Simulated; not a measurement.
## 1 ML Ni on Ta(110), 1 substrate layers: which magnetic order is lowest

Aim: find out whether 1 ML Ni on Ta(110), 1 substrate layers carries moments, and which collinear order costs least.

Main program and level: unnamed code; PBE; plane-wave spin-polarised DFT, collinear, PAW, relaxation of atoms; PAW set soft_1.

## Step 1: Starting point

The cell holds 2 atoms: 1 Ta and 1 Ni. Cell: a = 2.860 Å, b = 2.860 Å, c = 16.098 Å, α = 90.0°, β = 90.0°, γ = 109.5°. pseudomorphic film on the measured substrate lattice, hard-sphere layer spacings, unrelaxed, 14 A of vacuum. Vacuum lies along c.

Structure file:

```cif
data_structure
_symmetry_space_group_name_H-M 'P 1'
_symmetry_Int_Tables_number 1
_cell_length_a 2.8601
_cell_length_b 2.8601
_cell_length_c 16.0982
_cell_angle_alpha 90.000
_cell_angle_beta 90.000
_cell_angle_gamma 109.471
_cell_volume 124.15
loop_
_atom_site_label
_atom_site_type_symbol
_atom_site_fract_x
_atom_site_fract_y
_atom_site_fract_z
_atom_site_occupancy
Ta1 Ta 0.00000 0.00000 0.43483 1
Ni2 Ni 0.50000 0.50000 0.56517 1
```

## Step 2: Coarse relaxation

The atoms that the input leaves free are moved downhill until their forces fall under the threshold; the cell stays fixed.

The input, input.yaml:

```yaml
crystal:
  lattice:
    - [1.65128, -2.335263, 0.0]
    - [1.65128, 2.335263, 0.0]
    - [0.0, 0.0, 16.0982]
  atoms:
    - { symbol: Ta, position: [0.0, 0.0, 0.434831] }
    - { symbol: Ni, position: [0.5, 0.5, 0.565169], spin: 1.0 }
magnetization:
  spin_polarized: true
kpoints:
  mp_grid: { grid: [10, 10, 1] }
hamiltonian:
  xc: pbe
  pseudopotentials: { kind: paw, paw: { folder: soft_1 } }
scf:
  occupations: { method: fermi_dirac, width: 0.1 }
  lower_state_search: "off"
relax:
  adjacent_minimum: "off"
  f_tol: 0.05
  max_steps: 40
```

Command:

```
$ dft run input.yaml --threads 4 --pin off --max-ram 8192MiB --backend cpu --events-out ev --progress --plain --runs-dir out
```

Numbers of over 12 decimals in the logs are rounded to 6 here.

The program printed:

```text
Engine: dft, x86_64-unknown-linux-gnu
Pseudopotentials: kind: paw
Pseudopotential: Ta, paw, valence charge 13, recommended cutoff 420 eV (normal), soft_1/Ta.paw
Pseudopotential: Ni, paw, valence charge 18, recommended cutoff 420 eV (normal), soft_1/Ni.paw
Functional definition: PBE
  parameter kappa = 0.804
  parameter beta = 0.066725
  exchange = pbe_x(kappa = kappa, mu = beta*pi^2/3)
  correlation = pbe_c(beta = beta)
Crystal: 2 atoms, lattice volume = 124.155 Å³
Basis set: ecut = 420 eV, 2451 PW (Γ), exchange–correlation on 40×40×216 points (8 copies of the dense FFT grid, shifted against one another)
Bands: 20, of which v1, the nominal top of the filled ones, is band 16 counted from 1 (15 counted from 0)
Symmetry: 4 space group operations
Space group: Cmm2 (ITA 35), of the structure as read, at distance tolerance 5.0e-5 Å
Magnetic group: BNS 35.165 (UNI 263), of the structure as read, at distance tolerance 5.0e-5 Å
k-points: 31 of 100
Non-local potential: Ta, projectors of the file, l = 0: 3, l = 1: 2, l = 2: 2, l = 3: 1
Non-local potential: Ni, projectors of the file, l = 0: 3, l = 1: 2, l = 2: 3, l = 3: 1
PAW form: soft (Blöchl's): semilocal exchange-correlation on the pseudo side does not see the compensation charge
PAW one-centre angular grid: Ta, 590 points (default); XC on 64 Gauss nodes
PAW one-centre angular grid: Ni, 590 points (default); XC on 64 Gauss nodes
Initial density: superposition of atomic densities (neutral atoms: chi_scale 0, normalization atom)
Starting moments: Σ|m| = 1 μB on 1 of 2 sites
Initial wavefunctions: pseudopotential atomic-orbital guess
Functional: x = pbe(κ = 0.804, μ = 0.219515), c = pbe(β = 0.066725)
SCF iter   1: F=—  HF=-15773.026367 eV  |F-HF|=—  |Δ(HF+E_count)|=         —  Δρ=9.42e-2 (↑2.72e-2 ↓9.42e-2)  dr2=2.61e1  dr2_m=1.46e0  M=0.104 μB ∫|m|=0.161 μB  β_m=0.30  ethr=3.10e-3  ⟨swp⟩=7.2  Hψ=6340  notcnv=0
preconditioner: auto → LDOS  [metal: Δε(μ)=0.044 eV  Ē_g=5.469 eV  σ=0.100 eV  W_gap=0.11  n_scr=10 (ndim 8)  ℏωp=12.9 eV  f_vac=0.611  D(μ)=1.87/eV (n_scr^D=8)]
spin=Collinear: LDOS preconditioning applied to the charge; magnetization (m = ρ↑ − ρ↓) channel mixes plain (no charge-response kernel on spin).
SCF iter   2: F=—  HF=-15771.020001 eV  |F-HF|=—  |Δ(HF+E_count)|=    2.01e0  Δρ=3.02e-2 (↑3.02e-2 ↓1.41e-2)  dr2=2.00e0  dr2_m=1.27e-1  M=0.394 μB ∫|m|=0.499 μB  β_m=0.30  ethr=3.10e-3  ⟨swp⟩=3.0  Hψ=3129  notcnv=0
SCF iter   3: F=—  HF=-15770.706777 eV  |F-HF|=—  |Δ(HF+E_count)|=   3.13e-1  Δρ=2.51e-2 (↑7.74e-3 ↓2.51e-2)  dr2=1.61e0  dr2_m=2.29e-1  M=0.244 μB ∫|m|=0.345 μB  β_m=0.30  ethr=3.10e-3  ⟨swp⟩=2.0  Hψ=2411  notcnv=0
SCF iter   4: F=—  HF=-15770.662925 eV  |F-HF|=—  |Δ(HF+E_count)|=   4.39e-2  Δρ=1.86e-2 (↑1.84e-2 ↓1.86e-2)  dr2=2.64e0  dr2_m=4.01e-3  M=0.495 μB ∫|m|=0.580 μB  β_m=1.00  ethr=3.10e-3  ⟨swp⟩=2.1  Hψ=1956  notcnv=0
SCF iter   5: F=—  HF=-15770.609059 eV  |F-HF|=—  |Δ(HF+E_count)|=   5.39e-2  Δρ=7.34e-3 (↑7.34e-3 ↓5.93e-3)  dr2=5.55e-2  dr2_m=4.16e-2  M=0.355 μB ∫|m|=0.463 μB  β_m=0.30  ethr=3.10e-3  ⟨swp⟩=1.7  Hψ=1809  notcnv=0
SCF iter   6: F=—  HF=-15770.619674 eV  |F-HF|=—  |Δ(HF+E_count)|=   1.06e-2  Δρ=7.71e-3 (↑7.71e-3 ↓1.65e-3)  dr2=1.09e-1  dr2_m=2.11e-2  M=0.363 μB ∫|m|=0.464 μB  β_m=0.30  ethr=1.79e-4  ⟨swp⟩=2.1  Hψ=1952  notcnv=0
SCF iter   7: F=—  HF=-15770.620378 eV  |F-HF|=—  |Δ(HF+E_count)|=   7.04e-4  Δρ=5.28e-3 (↑5.28e-3 ↓4.75e-3)  dr2=1.93e-3  dr2_m=2.83e-2  M=0.322 μB ∫|m|=0.419 μB  β_m=0.30  ethr=1.79e-4  ⟨swp⟩=1.0  Hψ=1240  notcnv=0
SCF iter   8: F=—  HF=-15770.623385 eV  |F-HF|=—  |Δ(HF+E_count)|=   3.01e-3  Δρ=6.68e-3 (↑3.62e-3 ↓6.68e-3)  dr2=2.07e-2  dr2_m=3.00e-2  M=0.290 μB ∫|m|=0.382 μB  β_m=0.30  ethr=6.24e-6  ⟨swp⟩=2.0  Hψ=1694  notcnv=0
Mixer restart at iter 8: flushing history
[...]
iter 16 did not close the SCF: its close was put off for a magnetic moment that had not settled (scf_convergence_deferred on its scf_iter line)
SCF iter  16: F=-15770.633429 eV  HF=-15770.633426 eV  |F-HF|=2.70e-6  |Δ(HF+E_count)|=   1.19e-5  Δρ=5.29e-5 (↑3.46e-5 ↓5.29e-5)  dr2=1.64e-6  dr2_m=1.95e-6  M=0.008 μB ∫|m|=0.011 μB  β_m=0.88  ethr=2.02e-7  ⟨swp⟩=3.1  Hψ=4211  notcnv=0
iter 17 did not close the SCF: its close was put off for a magnetic moment that had not settled (scf_convergence_deferred on its scf_iter line)
SCF iter  17: F=-15770.633432 eV  HF=-15770.633433 eV  |F-HF|=9.80e-7  |Δ(HF+E_count)|=   7.14e-6  Δρ=2.95e-5 (↑2.85e-5 ↓2.95e-5)  dr2=2.50e-6  dr2_m=4.29e-7  M=0.008 μB ∫|m|=0.008 μB  β_m=0.94  ethr=5.28e-9  ⟨swp⟩=1.4  Hψ=4012  notcnv=0
iter 18 did not close the SCF: its close was put off for a magnetic moment that had not settled (scf_convergence_deferred on its scf_iter line)
SCF iter  18: F=-15770.633433 eV  HF=-15770.633436 eV  |F-HF|=2.15e-6  |Δ(HF+E_count)|=   2.15e-6  Δρ=3.60e-5 (↑1.85e-5 ↓3.60e-5)  dr2=2.86e-6  dr2_m=4.05e-7  M=0.007 μB ∫|m|=0.007 μB  β_m=0.97  ethr=5.28e-9  ⟨swp⟩=1.0  Hψ=3292  notcnv=0
iter 19 did not close the SCF: its close was put off for a magnetic moment that had not settled (scf_convergence_deferred on its scf_iter line)
SCF iter  19: F=-15770.633437 eV  HF=-15770.633437 eV  |F-HF|=3.96e-7  |Δ(HF+E_count)|=   1.86e-6  Δρ=1.88e-5 (↑1.19e-5 ↓1.88e-5)  dr2=6.49e-7  dr2_m=1.04e-7  M=0.004 μB ∫|m|=0.004 μB  β_m=0.84  ethr=5.28e-9  ⟨swp⟩=1.1  Hψ=3312  notcnv=0
SCF iter  20: F=-15770.633438 eV  HF=-15770.633438 eV  |F-HF|=2.03e-7  |Δ(HF+E_count)|=   7.58e-7  Δρ=4.81e-6 (↑2.78e-6 ↓4.81e-6)  dr2=2.43e-7  dr2_m=5.90e-9  M=0.001 μB ∫|m|=0.001 μB  ethr=2.09e-9  ⟨swp⟩=1.1  Hψ=3589  notcnv=0
WARN: the starting moments were not kept: the SCF closed with an absolute magnetisation of 6.4e-4 μB, where they sum to 1 μB in size (1 site). That is at most 0.1 of that sum. Measured as dr2_m measures the in/out step, that magnetisation stands 4.8e-8 eV from none, at or under the dr2_threshold of 6.3e-5 eV: it is no larger than a step whose dr2_m would equal this threshold. The system may hold no moment; this SCF s [...]
SCF 1 converged in 20 iterations: F = -15770.633438 eV  dr2 = 2.43e-7
[...]
relax step   1: F+E_penalty+E_count = -15770.63343802 eV  Δ(F+E_penalty+E_count) = +0.000e0 eV  max|allowed force component| = 1.581e0 eV/Å  Δτ_max = 0.0000 Å  (20 SCF iters, dr2 threshold 6.25e-5 eV, accepted)
[...]
relax step   2: F+E_penalty+E_count = -15770.84842636 eV  Δ(F+E_penalty+E_count) = -2.150e-1 eV  max|allowed force component| = 9.389e-1 eV/Å  Δτ_max = 0.1950 Å  (11 SCF iters, dr2 threshold 1.00e-4 eV, accepted)
[...]
relax step   4: F+E_penalty+E_count = -15770.89436455 eV  Δ(F+E_penalty+E_count) = -2.880e-4 eV  max|allowed force component| = 1.707e-4 eV/Å  Δτ_max = 0.0042 Å  (10 SCF iters, accepted)
SCF converged after 10 iterations
Magnetization: 0.0000 μB (15.5000 up, 15.5000 down)
Absolute magnetization: 0.0000 μB (∫|ρ↑−ρ↓|, with the PAW one-centre terms)
Spin contamination: 0.0000 ħ² per cell (⟨S²⟩ above its minimum at these occupations)
Per-site moments (μB) at R_I (Å): [(2.8443928348936078e-6, 1.010747), (5.6884342342938916e-6, 1.010747)]
Free energy (F): -15770.894365 eV
Harris-Foulkes:  -15770.894365 eV  (|F-HF|=4.89e-10)
Internal energy: -15770.786338 eV  (E = F + TS)
E sigma→0 (E₀):  -15770.840351 eV
Entropy (-TS):   -0.108027 eV (-54.013 meV/atom)
Fermi energy:    1.128466 eV
--- Per-component energies (eV) ---
  E_band       = -922.630427
  E_kinetic    = 728.967701
  E_local      = -22831.591577  (includes V_loc(G=0)·N_el)
  E_nonlocal   = -125.544957
  E_hartree    = 11194.541157
  E_xc         = -430.078245
  E_vxc        = -373.746854  (∫ρ·V_xc dr)
  E_paw        = -9965.393678  (= ΣΔE_a)
  E_vpaw       = -709.800127  (= ΣTr[D̂ρ^β])
  E_aug_tail   = 0.001003  (compensation charges beyond the density's cutoff)
  E_ewald      = 5658.312259
  E_smearing   = -0.108027  (= −TS)
  E_closure    = 0.000000  (closes the sum)
  Σ components = -15770.894365   (vs F -15770.894365, Δ=0.00e0)
--- Forces (eV/Å), atoms counted from 1 ---
  atom   1  Ta     0.00000000    -0.00000000    -0.00017845
  atom   2  Ni    -0.00000000    -0.00000000     0.00016286
  max |Σ_I F_I| component: 1.56e-5 eV/Å
--- Relaxed structure (4 steps of the walk, 4 accepted, 0 SCFs on fresh bases) ---
  F+E_penalty+E_count = -15770.89436455 eV   max|allowed force component| = 1.707e-4 eV/Å
  atoms:
    - { symbol: Ta, position: [-2.4195522149783414e-18, -2.419552214978339e-18, 0.443773] }
    - { symbol: Ni, position: [0.500000, 0.500000, 0.556227] }
```

It took 14 s on 4 threads of Intel Xeon at 2.60GHz (Ice Lake), shared host; peak memory 0.53 GiB; 54 s of CPU time.

Relaxation path:

| step | energy less that of the first step (eV) | largest force component (eV/Å) |
| --- | --- | --- |
| 1 | 0.0000 | 1.5812 |
| 2 | -0.2150 | 0.9389 |
| 3 | -0.2606 | 0.0687 |
| 4 | -0.2609 | 0.0002 |

Forces are held to the 4 operations that the run works with; a distortion that breaks them can't arise in this run.

The atoms that moved most (Å):

| atom | dx | dy | dz | length |
| --- | --- | --- | --- | --- |
| Ta1 | 0.000 | 0.000 | 0.144 | 0.144 |
| Ni2 | 0.000 | 0.000 | -0.144 | 0.144 |

The relaxed structure:

```xyz
2
Lattice="1.6513 -2.3353 0.0000 1.6513 2.3353 0.0000 0.0000 0.0000 16.0982" Properties=species:S:1:pos:R:3
Ta    0.0000    0.0000    7.1439
Ni    1.6513    0.0000    8.9543
```

The relaxation ends 130 meV an atom lower, with a largest force component of 1.7e-4 eV/Å.

## Step 3: Relaxing the structure

The relaxation goes on from the geometry reached so far.

input.yaml, the sections that differ from step 2:

```yaml
crystal:
  lattice:
    - [1.65128, -2.335263, 0.0]
    - [1.65128, 2.335263, 0.0]
    - [0.0, 0.0, 16.0982]
  atoms:
    - { symbol: Ta, position: [0.0, 0.0, 0.44377287] }
    - { symbol: Ni, position: [0.5, 0.5, 0.55622713], spin: 1.0 }
kpoints:
  mp_grid: { grid: [14, 14, 1] }
relax:
  adjacent_minimum: "off"
  f_tol: 0.01
  max_steps: 60
# magnetization, hamiltonian, scf: as in step 2
```

The program printed:

```text
[...]
Crystal: 2 atoms, lattice volume = 124.155 Å³
Basis set: ecut = 420 eV, 2451 PW (Γ), exchange–correlation on 40×40×216 points (8 copies of the dense FFT grid, shifted against one another)
Bands: 20, of which v1, the nominal top of the filled ones, is band 16 counted from 1 (15 counted from 0)
[... 1 set-up line as in the run before ...]
[...]
k-points: 57 of 196
[...]
Starting moments: Σ|m| = 1 μB on 1 of 2 sites
[...]
SCF iter   1: F=—  HF=-15773.242789 eV  |F-HF|=—  |Δ(HF+E_count)|=         —  Δρ=8.68e-2 (↑2.32e-2 ↓8.68e-2)  dr2=2.24e1  dr2_m=1.37e0  M=0.162 μB ∫|m|=0.194 μB  β_m=0.30  ethr=3.10e-3  ⟨swp⟩=7.6  Hψ=12565  notcnv=0
[...]
SCF iter  20: F=-15770.895265 eV  HF=-15770.895265 eV  |F-HF|=2.15e-10  |Δ(HF+E_count)|=   9.40e-9  Δρ=8.62e-7 (↑8.31e-7 ↓8.62e-7)  dr2=1.27e-9  dr2_m=2.56e-10  M=0.000 μB ∫|m|=0.000 μB  ethr=2.08e-11  ⟨swp⟩=1.0  Hψ=6204  notcnv=0
[...]
SCF 1 converged in 20 iterations: F = -15770.895265 eV  dr2 = 1.27e-9
[...]
relax step   1: F+E_penalty+E_count = -15770.89526475 eV  Δ(F+E_penalty+E_count) = +0.000e0 eV  max|allowed force component| = 7.975e-3 eV/Å  Δτ_max = 0.0000 Å  (20 SCF iters, dr2 threshold 2.50e-6 eV, accepted)
[...]
SCF 2 converged in 5 iterations: F = -15770.895265 eV  dr2 = 6.76e-12
relax step   2: F+E_penalty+E_count = -15770.89526475 eV  Δ(F+E_penalty+E_count) = -2.339e-9 eV  max|allowed force component| = 7.987e-3 eV/Å  Δτ_max = 0.0000 Å  (5 SCF iters, accepted)
SCF converged after 5 iterations
Magnetization: 0.0000 μB (15.5000 up, 15.5000 down)
Absolute magnetization: 0.0000 μB (∫|ρ↑−ρ↓|, with the PAW one-centre terms)
[...]
Per-site moments (μB) at R_I (Å): [(9.936070021701761e-6, 1.010747), (7.960183361315155e-6, 1.010747)]
Free energy (F): -15770.895265 eV
[...]
Internal energy: -15770.789470 eV  (E = F + TS)
E sigma→0 (E₀):  -15770.842368 eV
Entropy (-TS):   -0.105794 eV (-52.897 meV/atom)
Fermi energy:    1.125041 eV
[...]
--- Forces (eV/Å), atoms counted from 1 ---
  atom   1  Ta    -0.00000000     0.00000000     0.00798720
  atom   2  Ni     0.00000000    -0.00000000    -0.00798632
  max |Σ_I F_I| component: 8.82e-7 eV/Å
--- Relaxed structure (2 steps of the walk, 2 accepted, 0 SCFs on fresh bases) ---
  F+E_penalty+E_count = -15770.89526475 eV   max|allowed force component| = 7.987e-3 eV/Å
  atoms:
    - { symbol: Ta, position: [0.0, 0.0, 0.443773] }
    - { symbol: Ni, position: [0.500000, 0.500000, 0.55622713] }
```

Elapsed: 13 s, on 4 threads; peak memory 0.6 GiB; 49 s of CPU time.

Hardly anything moved in the relaxation; the energy changed by under 0.2 meV an atom.

## Step 4: Start 1: ferro +

The first start has every moment pointing the same way.

Edit input.yaml of step 3 so:

```diff
@@ -18,5 +18,6 @@
   lower_state_search: "off"
-relax:
-  adjacent_minimum: "off"
-  f_tol: 0.01
-  max_steps: 60
+checkpoint:
+  write: ground.run
+  compress: false
+  write_wavefunctions: false
+  write_every: 100000
```

The program printed:

```text
[...]
Crystal: 2 atoms, lattice volume = 124.155 Å³
Basis set: ecut = 420 eV, 2451 PW (Γ)
Bands: 20, of which v1, the nominal top of the filled ones, is band 16 counted from 1 (15 counted from 0)
[... 1 set-up line as in the run before ...]
[...]
k-points: 57 of 196
[...]
Starting moments: Σ|m| = 1 μB on 1 of 2 sites
[...]
SCF iter   1: F=—  HF=-15773.242799 eV  |F-HF|=—  |Δ(HF+E_count)|=         —  Δρ=8.68e-2 (↑2.32e-2 ↓8.68e-2)  dr2=2.24e1  dr2_m=1.37e0  M=0.162 μB ∫|m|=0.194 μB  β_m=0.30  ethr=3.10e-3  ⟨swp⟩=7.6  Hψ=12538  notcnv=0
[...]
SCF iter  22: F=-15770.895259 eV  HF=-15770.895259 eV  |F-HF|=7.09e-10  |Δ(HF+E_count)|=  4.00e-11  Δρ=5.17e-7 (↑5.17e-7 ↓3.84e-7)  dr2=9.23e-10  dr2_m=1.39e-11  M=0.000 μB ∫|m|=0.000 μB  ethr=3.91e-12  ⟨swp⟩=1.0  Hψ=5189  notcnv=0
[...]
SCF 1 converged in 22 iterations: F = -15770.895259 eV  dr2 = 9.23e-10
[...]
SCF converged after 22 iterations
Magnetization: 0.0000 μB (15.5000 up, 15.5000 down)
Absolute magnetization: 0.0000 μB (∫|ρ↑−ρ↓|, with the PAW one-centre terms)
[...]
Per-site moments (μB) at R_I (Å): [(5.993651386655971e-6, 1.010747), (5.690930710710588e-6, 1.010747)]
Free energy (F): -15770.895259 eV
[...]
Internal energy: -15770.789464 eV  (E = F + TS)
E sigma→0 (E₀):  -15770.842362 eV
Entropy (-TS):   -0.105795 eV (-52.897 meV/atom)
Fermi energy:    1.125035 eV
[...]
```

Run time: 9.4 s. Hardware: 4 threads; peak memory 0.56 GiB; 37 s of CPU time.

The site moment vanishes on all atoms.

The run ends non-magnetic by the rule used here (no moment over 0.15 μB; the largest is 0.000).

## Step 5: Start 2: antiferro q=(1/2,1/2,0) +−

Wavevectors q are in fractions of the reciprocal vectors of the first cell as typed.

Opposed moments come next; the k mesh has the same density, so that energies compare.

The cell is doubled to 4 atoms to hold this order.

input.yaml, the sections that differ from step 4:

```yaml
crystal:
  lattice:
    - [3.30256, -4.670526, 0.0]
    - [3.30256, 0.0, 0.0]
    - [0.0, 0.0, 16.0982]
  atoms:
    - { symbol: Ta, position: [0.0, 0.0, 0.44377287] }
    - { symbol: Ta, position: [0.5, 0.0, 0.44377287] }
    - { symbol: Ni, position: [0.0, 0.5, 0.55622713], spin: 1.0 }
    - { symbol: Ni, position: [0.5, 0.5, 0.55622713], spin: -1.0 }
kpoints:
  mp_grid: { grid: [7, 14, 1] }
# magnetization, hamiltonian, scf, checkpoint: as in step 4
```

The program printed:

```text
[...]
Crystal: 4 atoms, lattice volume = 248.310 Å³
Basis set: ecut = 420 eV, 4905 PW (Γ)
Bands: 39, of which v1, the nominal top of the filled ones, is band 31 counted from 1 (30 counted from 0)
[... 1 set-up line as in the run before ...]
[...]
k-points: 32 of 98
[...]
Starting moments: Σ|m| = 2 μB on 2 of 4 sites
Starting magnetic order: antiferromagnet; a translation exchanges its spin sublattices: spin-degenerate at every k-point
[...]
SCF iter   1: F=—  HF=-31546.493184 eV  |F-HF|=—  |Δ(HF+E_count)|=         —  Δρ=6.34e-2 (↑6.34e-2 ↓6.34e-2)  dr2=4.44e1  dr2_m=2.72e0  M=0.000 μB ∫|m|=0.372 μB  β_m=0.30  ethr=3.10e-3  ⟨swp⟩=8.8  Hψ=5946  notcnv=0  defer=2
[...]
SCF iter  18: F=-31541.790522 eV  HF=-31541.790522 eV  |F-HF|=1.13e-10  |Δ(HF+E_count)|=   1.18e-9  Δρ=2.13e-7 (↑2.13e-7 ↓2.13e-7)  dr2=5.51e-10  dr2_m=6.79e-12  M=0.000 μB ∫|m|=0.000 μB  ethr=3.54e-12  ⟨swp⟩=1.0  Hψ=3730  notcnv=0
[...]
SCF 1 converged in 18 iterations: F = -31541.790522 eV  dr2 = 5.51e-10
[...]
SCF converged after 18 iterations
Magnetization: 0.0000 μB (31.0000 up, 31.0000 down)
Absolute magnetization: 0.0000 μB (∫|ρ↑−ρ↓|, with the PAW one-centre terms)
[...]
Per-site moments (μB) at R_I (Å): [(-1.3210778979566017e-6, 1.010747), (1.3210778979566017e-6, 1.010747), (-3.2360146163395523e-6, 1.010747), (3.236014616339553e-6, 1.010747)]
Free energy (F): -31541.790522 eV
[...]
Internal energy: -31541.578933 eV  (E = F + TS)
E sigma→0 (E₀):  -31541.684728 eV
Entropy (-TS):   -0.211589 eV (-52.897 meV/atom)
Fermi energy:    1.125037 eV
[...]
```

It took 7.7 s on 4 threads; peak memory 0.79 GiB; 29 s of CPU time.

The site moment vanishes on all atoms.

The run ends non-magnetic by the rule used here (no moment over 0.15 μB; the largest is 0.000).

## Step 6: Outcome

```json
{
 "lowest state found": "non-magnetic",
 "starts that kept a moment": "0 of 2"
}
```

What this shows: None of the 2 starts keeps a moment, so these runs find no magnetism at this level; orders in larger cells may still exist. The runs' energies spread over under 0.001 meV an atom.

**Limits.** Only free energies at a smearing of 0.1 eV are compared; with states at the Fermi level the differences shift at zero width. Only 1 distinct collinear end states were compared; further patterns, canted and longer-period orders are not in the ranking. The program's own search for lower states was off in the run that this rests on.

[Logs and program files are shortened in this print: banners, set-up blocks, solver, clock and traceback lines can be left out without a mark of their own.]

[Logs are printed without paths, hosts, clocks, repeated set-up lines and the standing remarks that a program may print on its own settings, such as how far it seeks lower states.]

[Hosts, paths, dates, database ids (printed as entryN), source tags and the programs' standing remarks are cut or masked in the printed files.]

[Where a cell is said to come from a database of computed structures, the database is the Materials Project.]
